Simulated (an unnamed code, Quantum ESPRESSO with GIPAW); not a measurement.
# From local structure to NMR parameters in Si3Al6Ca4O19

The model is an aluminosilicate glass of 32 atoms, Si3Al6Ca4O19, relaxed by DFT.

```tsv
atom	surroundings	further	mean bond (Å)	bridge angle (°)
Al4	Al[4]	next 2 Al, 2 Si	1.764	129
Al5	Al[4]	next 4 Al, 1 Si (an anion bridges three)	1.791	132
Al6	Al[4]	next 5 Al, 1 Si (an anion bridges three)	1.791	120
Al7	Al[4]	next 4 Al, 1 Si (an anion bridges three)	1.787	129
Al8	Al[4]	next 3 Al, 2 Si (an anion bridges three)	1.770	141
Al9	Al[4]	next 2 Al, 1 Si (an anion bridges three)	1.770	116
Ca10	Ca[6]	-	2.485	-
Ca11	Ca[4]	-	2.338	-
Ca12	Ca[7]	-	2.506	-
Ca13	Ca[6]	-	2.487	-
O14	non-bridging Si-O	near 3 Ca	1.631	-
O15	bridging Al-O-Si	near 1 Ca	1.678	146
O16	O on 3 (AlAlAl)	-	1.818	-
O17	bridging Al-O-Al	near 1 Ca	1.779	108
O18	bridging Al-O-Al	near 1 Ca	1.738	129
O19	non-bridging Si-O	near 2 Ca	1.614	-
O20	bridging Al-O-Si	-	1.676	147
O21	bridging Al-O-Si	-	1.675	125
O22	bridging Al-O-Si	near 2 Ca	1.716	131
O23	non-bridging Al-O	near 2 Ca	1.732	-
O24	bridging Al-O-Al	near 1 Ca	1.755	129
O25	bridging Al-O-Al	near 1 Ca	1.786	134
O26	bridging Al-O-Si	near 1 Ca	1.759	111
O27	non-bridging Al-O	near 3 Ca	1.744	-
O28	bridging Si-O-Si	near 1 Ca	1.691	121
O29	bridging Al-O-Si	near 1 Ca	1.708	116
O30	O on 3 (AlAlAl)	-	1.807	-
O31	bridging Al-O-Si	near 2 Ca	1.748	133
O32	bridging Al-O-Si	near 1 Ca	1.713	168
```

**Question.** What NMR parameters does DFT with PBE give for these sites (GIPAW shieldings, PAW field gradients)?

Reference lines, from the same functional and files: 27Al: δ = (560.1 − σ) / 0.902, zero at aqueous Al3+, fitted to 7 measured sites in Al2O3, Al2PO4(OH)3, Al2SiO5, AlOOH, AlPO4 and Na2Al2B2O7, with a scatter of 4.0 ppm (standard error over the points kept). Those crystals were relaxed in atoms and cell by the unnamed code on the PAW set used for this model (soft_1). The σ that goes into the line is σ_iso plus the shape term of a spherical sample, 7.5 ppm here. No line is used for 43Ca: fewer than four measured compounds were at hand. Of the shifts, some of 27Al (fitted from 12.6 to 70.3 ppm) lie beyond the fitted range, where the error can exceed the scatter.

σ_iso holds no macroscopic shape term. C_Q is for 27Al, 17O and 43Ca.

```tsv
atom	σ_iso (ppm)	span (ppm)	δ_iso (ppm)	C_Q (MHz)	η_Q
Al4	483.2	35.5	76.9	-4.72	0.98
Al5	482.5	71.2	77.6	-9.54	0.46
Al6	481.7	53.5	78.6	-8.08	0.90
Al7	490.2	34.4	69.1	-5.58	0.94
Al8	492.6	49.4	66.4	6.16	0.54
Al9	463.2	48.2	99.0	8.03	0.68
Ca10	1092	122	-	-4.13	0.86
Ca11	1067	179	-	5.43	0.77
Ca12	1030	76	-	2.07	0.20
Ca13	1078	75	-	2.46	0.82
O14	105.4	116.6	-	-2.83	0.41
O15	196.2	57.2	-	-4.86	0.16
O16	204.5	37.3	-	3.67	0.49
O17	162.9	106.9	-	1.74	0.78
O18	187.1	63.3	-	2.64	0.62
O19	104.1	117.2	-	-2.84	0.64
O20	204.1	70.9	-	-4.52	0.04
O21	198.2	67.0	-	-3.65	0.56
O22	196.5	36.1	-	-3.01	0.53
O23	39.9	251.8	-	1.27	0.87
O24	200.2	55.3	-	-2.26	0.85
O25	178.3	78.5	-	-3.27	0.44
O26	157.1	50.9	-	4.00	0.93
O27	9.8	198.3	-	-1.08	0.35
O28	152.1	40.6	-	4.24	0.90
O29	170.4	61.8	-	-3.82	0.53
O30	218.6	38.1	-	3.72	0.22
O31	165.7	68.8	-	-4.12	0.21
O32	167.6	36.3	-	-4.48	0.41
```

Non-bridging oxygens have smaller couplings than bridging ones (mean P_Q 2.1 against 3.8 MHz), as their bonds to the modifiers are more ionic. Al-O-Si bridges have a mean P_Q of 4.2 MHz and Si-O-Si bridges 4.8 MHz. Over the 6 sites of class Al[4], δ_iso falls with the mean bridging angle, by 1.1 ppm for each degree (correlation -0.84; few points, so a rough guide). Over the 8 sites of class bridging Al-O-Si, σ_iso falls with the mean bond length, by 4.9 ppm for each 0.01 Å (correlation -0.85; few points, so a rough guide). The shares of structural units belong to this one small cell, cooled at 100 K/ps, and are not those of a real glass; strain and the lack of motion tend to raise C_Q of tetrahedral and modifier sites. Non-bridging oxygen on aluminium is rare in real glasses unless modifiers are in large excess, and a fast quench makes more of it. In tests on four oxide crystals this set-up gave field gradients 4 to 9 % above those of a second PAW code at oxygen, and 6 % below at Al in corundum. Semilocal functionals place the empty d states of Ca too low, which deshields neighbouring O and F too much. The k mesh (2×2×2, shifted) is coarse and was not converged for this cell.

Wall times in the study that this comes from, which may hold more runs than are used here (PBE, Ca4Al6Si3O19, 32 atoms, k-mesh 2×2×2), on shared hosts:

| program | run | cutoff | hardware | wall time |
| --- | --- | --- | --- | --- |
| unnamed code | SCF and fields at the nuclei | 420 eV | 4 threads of Arm Neoverse V1 | 19 s |

Each time is that of one step. Some steps read the files of earlier runs, which need not all be listed here.

[Logs are printed without paths, hosts, clocks, repeated set-up lines and the standing remarks that a program may print on its own settings, such as how far it seeks lower states.]

[Hosts, paths, dates, database ids (printed as entryN), source tags and the programs' standing remarks are cut or masked in the printed files.]

[Where a shifted k mesh is named, it is that of the shielding runs; field gradients and relaxations by the unnamed code can have run on the unshifted mesh.]

[This study's Quantum ESPRESSO runs used a patched development version (8.0dev).]
